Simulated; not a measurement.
# ReS2 (1T sheet): how robust is the cRPA U?

Aim: hold the target of a cRPA run on ReS2 (1T sheet) and move one thing at a time.

Main program and level: unnamed code; constrained RPA on PBE, plane waves, PAW.

This is a report of a sequence of runs, with most program output left out.

## Step 1: The structure

The cell holds 3 atoms: 1 Re and 2 S. Its edges and angles: a = 3.103 Å, b = 3.103 Å, c = 29.617 Å, α = 90.0°, β = 90.0°, γ = 120.0°. Vacuum lies along c.

The structure was relaxed with PBE. The structure was generated from a model, not taken from a measurement. The runs that relaxed it are not among those shown. The program's search for lower electronic states was switched off, so nothing shows that the state found is the lowest. Spin-orbit coupling is left out unless a step names it. The default PAW set here is soft_2. Its files were made with PBE. The Coulomb interaction is cut off across the vacuum.

## Step 2: Base: Re t2g + anion p, bands v8 to c1, 6×6×1 mesh, medium accuracy

Constrained RPA screens the interaction with every transition except those inside the target bands, which a later many-body model would treat itself.

Input file input.yaml:

```yaml
crystal:
  lattice:
    - [0.0, 2.19441384, 2.19441384]
    - [2.19441384, -2.19441384, 0.0]
    - [17.09949059, 17.09949059, -17.09949059]
  atoms:
    - { symbol: Re, position: [0.0, 0.0, 0.3192165679] }
    - { symbol: S, position: [0.3333333333, 0.6666666667, 0.3742460389] }
    - { symbol: S, position: [0.6666666667, 0.3333333333, 0.2641870969] }
  periodic: [true, true, false]
kpoints:
  mp_grid: { grid: [12, 12, 1] }
hamiltonian:
  xc: pbe
scf:
  occupations: { method: gaussian, width: 0.08 }
  n_extra_bands: 19
  max_iter: 150
  lower_state_search: "off"
output:
  crpa:
    kmesh: [6, 6, 1]
    target_bands: [v8, c1]
    projections:
      - { species: Re, l: d, shell: 5, orbitals: [dxz, dyz, dxy] }
      - { species: S, l: p, shell: 3 }
  local_orbitals:
    kmesh: [12, 12, 1]
    orbitals:
      - { species: Re, l: d, shell: 5, orbitals: [dxz, dyz, dxy] }
      - { species: S, l: p, shell: 3 }
    window: { bands: [v8, c1] }
    seedname: lo
```

Launch:

```bash
> dft run input.yaml --threads 8 --pin off --max-ram 14745MiB --backend cpu --events-out ev --progress --plain --runs-dir out
```

It took 93 s on 8 threads of Arm Neoverse V2, shared host; peak memory 2.4 GiB; 11 min of CPU time.

Numbers from this step:

```yaml
u: 3.982 eV
u_prime_inter_orbital: 3.158 eV
j: 0.3857 eV
bare_v: 13.19 eV
bare_j: 0.5359 eV
stated_bound_on_u: 0.006152 eV
u_over_bare_v: 0.3019
electrons_in_the_window: 15.00
head_of_the_constrained_inverse_dielectric_matrix: 0.5912
least_eigenvalue_of_the_projection_s_overlap: 0.3055
target_functions: 9
bands_in_the_sums: 30
r_m_s_miss_of_the_model_bands: 0.001866 eV
width_of_the_target_bands: 9.332 eV
weight_of_the_projected_orbitals_in_the_window: 0.9356
```

On the Re t2g shell, screening brings the on-site interaction from 13.2 eV down to U = 3.98 eV.

## Step 3: Changed: 9×9×1 mesh

Edit input.yaml of step 2 so:

```diff
@@ -21,3 +21,3 @@
   crpa:
-    kmesh: [6, 6, 1]
+    kmesh: [9, 9, 1]
     target_bands: [v8, c1]
@@ -26,8 +26 @@
       - { species: S, l: p, shell: 3 }
-  local_orbitals:
-    kmesh: [12, 12, 1]
-    orbitals:
-      - { species: Re, l: d, shell: 5, orbitals: [dxz, dyz, dxy] }
-      - { species: S, l: p, shell: 3 }
-    window: { bands: [v8, c1] }
-    seedname: lo
```

It took 6.2 min on 8 threads; peak memory 2.5 GiB.

Numbers from this step:

| Item | Value |
| --- | --- |
| U | 3.998 eV |
| U prime (inter-orbital) | 3.175 eV |
| J | 0.3852 eV |
| bare V | 13.16 eV |
| bare J | 0.5348 eV |
| stated bound on U | 0.006011 eV |
| U over bare V | 0.3038 |
| electrons in the window | 15.00 |
| head of the constrained inverse dielectric matrix | 0.6144 |
| least eigenvalue of the projection's overlap | 0.3055 |
| target functions | 9 |
| bands in the sums | 30 |
| width of the target bands | 9.332 eV |
| weight of the projected orbitals in the window | 0.9356 |

On the Re t2g shell, screening brings the on-site interaction from 13.2 eV down to U = 4.00 eV.

## Step 4: Changed: accuracy high

Edit input.yaml of step 3 so:

```diff
@@ -21,3 +21,3 @@
   crpa:
-    kmesh: [9, 9, 1]
+    kmesh: [6, 6, 1]
     target_bands: [v8, c1]
@@ -26 +26,2 @@
       - { species: S, l: p, shell: 3 }
+    accuracy: high
```

The job ended after 2.7 min (8 threads; peak memory 2.5 GiB; 20 min of CPU time).

Numbers from this step:

* U: 3.983 eV
* U prime (inter-orbital): 3.158 eV
* J: 0.3858 eV
* bare V: 13.19 eV
* bare J: 0.5359 eV
* stated bound on U: 5.82e-4 eV
* U over bare V: 0.3020
* electrons in the window: 15.00
* head of the constrained inverse dielectric matrix: 0.5912
* least eigenvalue of the projection's overlap: 0.3055
* target functions: 9
* bands in the sums: 30
* width of the target bands: 9.332 eV
* weight of the projected orbitals in the window: 0.9356

On the Re t2g shell, screening brings the on-site interaction from 13.2 eV down to U = 3.98 eV.

## Step 5: Changed: accuracy low

Edit input.yaml of step 4 so:

```diff
@@ -26,2 +26,2 @@
       - { species: S, l: p, shell: 3 }
-    accuracy: high
+    accuracy: low
```

Wall time 45 s (8 threads); peak memory 2.3 GiB; 5.5 min of CPU time.

This step gave:

* U: 3.951 eV
* U prime (inter-orbital): 3.134 eV
* J: 0.3822 eV
* bare V: 13.19 eV
* bare J: 0.5359 eV
* stated bound on U: 0.1340 eV
* U over bare V: 0.2996
* electrons in the window: 15.00
* head of the constrained inverse dielectric matrix: 0.5911
* least eigenvalue of the projection's overlap: 0.3055
* target functions: 9
* bands in the sums: 30
* width of the target bands: 9.332 eV
* weight of the projected orbitals in the window: 0.9356

On the Re t2g shell, screening brings the on-site interaction from 13.2 eV down to U = 3.95 eV.

## Step 6: Changed: spin-orbit coupling, which the program doesn't serve

This step: constrained RPA on PBE with spin-orbit coupling, plane waves, PAW.

Edit input.yaml of step 5 so:

```diff
@@ -19,2 +19,5 @@
   lower_state_search: "off"
+magnetization:
+  noncollinear: true
+  spin_orbit: true
 output:
@@ -26,2 +29 @@
       - { species: S, l: p, shell: 3 }
-    accuracy: low
```

It took 0.02 s on 8 threads; peak memory 0.033 GiB.

The program refused the input before any cycle.

The program's message: “Error: output.crpa with magnetization.noncollinear: true — the cRPA pipeline runs scalar-band solve channels only (unpolarised or collinear) — spinor oscillator elements are not implemented; use a col …”

The fault put into this input: spin-orbit coupling, which the program doesn't serve.

## Step 7: Changed: strain +1.5%

This step: constrained RPA on PBE, plane waves, PAW.

The cell differs from the one that the last finished run ended in (a 3.103 → 3.150 Å, b 3.103 → 3.150 Å).

Edit input.yaml of step 6 so:

```diff
@@ -2,4 +2,4 @@
   lattice:
-    - [0.0, 2.19441384, 2.19441384]
-    - [2.19441384, -2.19441384, 0.0]
+    - [0.0, 2.2273300476, 2.2273300476]
+    - [2.2273300476, -2.2273300476, 0.0]
     - [17.09949059, 17.09949059, -17.09949059]
@@ -19,5 +19,2 @@
   lower_state_search: "off"
-magnetization:
-  noncollinear: true
-  spin_orbit: true
 output:
@@ -29 +26,8 @@
       - { species: S, l: p, shell: 3 }
+  local_orbitals:
+    kmesh: [12, 12, 1]
+    orbitals:
+      - { species: Re, l: d, shell: 5, orbitals: [dxz, dyz, dxy] }
+      - { species: S, l: p, shell: 3 }
+    window: { bands: [v8, c1] }
+    seedname: lo
```

Elapsed: 1.7 min, on 8 threads; peak memory 2.4 GiB.

This step gave:

| Quantity | Value |
| --- | --- |
| U | 3.997 eV |
| U prime (inter-orbital) | 3.167 eV |
| J | 0.3883 eV |
| bare V | 13.23 eV |
| bare J | 0.5386 eV |
| stated bound on U | 0.006281 eV |
| U over bare V | 0.3021 |
| electrons in the window | 15.00 |
| head of the constrained inverse dielectric matrix | 0.5934 |
| least eigenvalue of the projection's overlap | 0.3133 |
| target functions | 9 |
| bands in the sums | 30 |
| r.m.s. miss of the model bands | 0.001453 eV |
| width of the target bands | 8.977 eV |
| weight of the projected orbitals in the window | 0.9369 |

On the Re t2g shell, screening brings the on-site interaction from 13.2 eV down to U = 4.00 eV.

## Step 8: Changed: potentials

This step: constrained RPA on PBE, plane waves, norm-conserving pseudopotentials.

input.yaml, the sections that differ from step 7:

```yaml
crystal:
  lattice:
    - [0.0, 2.19441384, 2.19441384]
    - [2.19441384, -2.19441384, 0.0]
    - [17.09949059, 17.09949059, -17.09949059]
  atoms:
    - { symbol: Re, position: [0.0, 0.0, 0.3192165679] }
    - { symbol: S, position: [0.3333333333, 0.6666666667, 0.3742460389] }
    - { symbol: S, position: [0.6666666667, 0.3333333333, 0.2641870969] }
  periodic: [true, true, false]
hamiltonian:
  xc: pbe
  pseudopotentials: { kind: nc }
output:
  crpa:
    kmesh: [6, 6, 1]
    target_bands: [v8, c1]
    projections:
      - { species: Re, l: d, shell: 5, orbitals: [dxz, dyz, dxy] }
      - { species: S, l: p, shell: 3 }
# kpoints, scf: as in step 7
```

It took 5.7 min on 8 threads; peak memory 6.7 GiB; 44 min of CPU time.

Numbers from this step:

```yaml
u: 3.979 eV
u_prime_inter_orbital: 3.157 eV
j: 0.3849 eV
bare_v: 13.19 eV
bare_j: 0.5360 eV
stated_bound_on_u: 0.009135 eV
u_over_bare_v: 0.3017
electrons_in_the_window: 15
head_of_the_constrained_inverse_dielectric_matrix: 0.5911
least_eigenvalue_of_the_projection_s_overlap: 0.3065
target_functions: 9
bands_in_the_sums: 30
width_of_the_target_bands: 9.334 eV
weight_of_the_projected_orbitals_in_the_window: 0.9363
```

On the Re t2g shell, screening brings the on-site interaction from 13.2 eV down to U = 3.98 eV.

## Step 9: Side by side

Times are wall times on 8 threads of Arm Neoverse V2, shared host, good to a factor of about two.

```csv
run,bare V (eV),U (eV),J (eV),bound on U (eV),width (eV),time
target window,13.19,3.982,0.386,0.0062,9.33,93 s
9×9×1 mesh,13.16,3.998,0.385,0.0060,9.33,6.2 min
accuracy high,13.19,3.983,0.386,0.0006,9.33,2.7 min
accuracy low,13.19,3.951,0.382,0.1340,9.33,45 s
strain +1.5%,13.23,3.997,0.388,0.0063,8.98,1.7 min
potentials,13.19,3.979,0.385,0.0091,9.33,5.7 min
```

## Step 10: What came out

- target window: U 3.98 eV, J 0.39 eV
- 9×9×1 mesh: U 4.00 eV, J 0.39 eV
- accuracy high: U 3.98 eV, J 0.39 eV
- accuracy low: U 3.95 eV, J 0.38 eV
- strain +1.5%: U 4.00 eV, J 0.39 eV
- potentials: U 3.98 eV, J 0.38 eV

**Reading.** 9×9×1 mesh moves U by +0.02 eV at 4.0 times the time. Accuracy high moves U by +0.001 eV (within the solver's bounds, for the mean over orbitals). Accuracy low moves U by −0.03 eV (within the solver's bounds, for the mean over orbitals) at 0.49 times the time. Strain +1.5% moves U by +0.02 eV. Potentials moves U by −0.002 eV (within the solver's bounds, for the mean over orbitals) at 3.7 times the time. The printed bound covers the solver alone, not the mesh. The parent state is non-magnetic and the interaction static (zero frequency); U depends on the window and the orbitals, so it belongs to this model alone. Spin-orbit coupling, which is strong for atoms this heavy, is left out. A window that holds the anion p bands defines a model with explicit ligands; its U belongs to that model and is not the U of DFT+U.

[Paths, hosts, dates, memory and timing lines, banners, echoed tables and standing remarks are left out of the program output.]

[Logs are printed without paths, hosts, clocks, repeated set-up lines and the standing remarks that a program may print on its own settings, such as how far it seeks lower states.]

[Runs of the session that timed out or met a known fault of the program may be left out.]

[Hosts, paths, dates, database ids (printed as entryN), source tags and the programs' standing remarks are cut or masked in the printed files.]
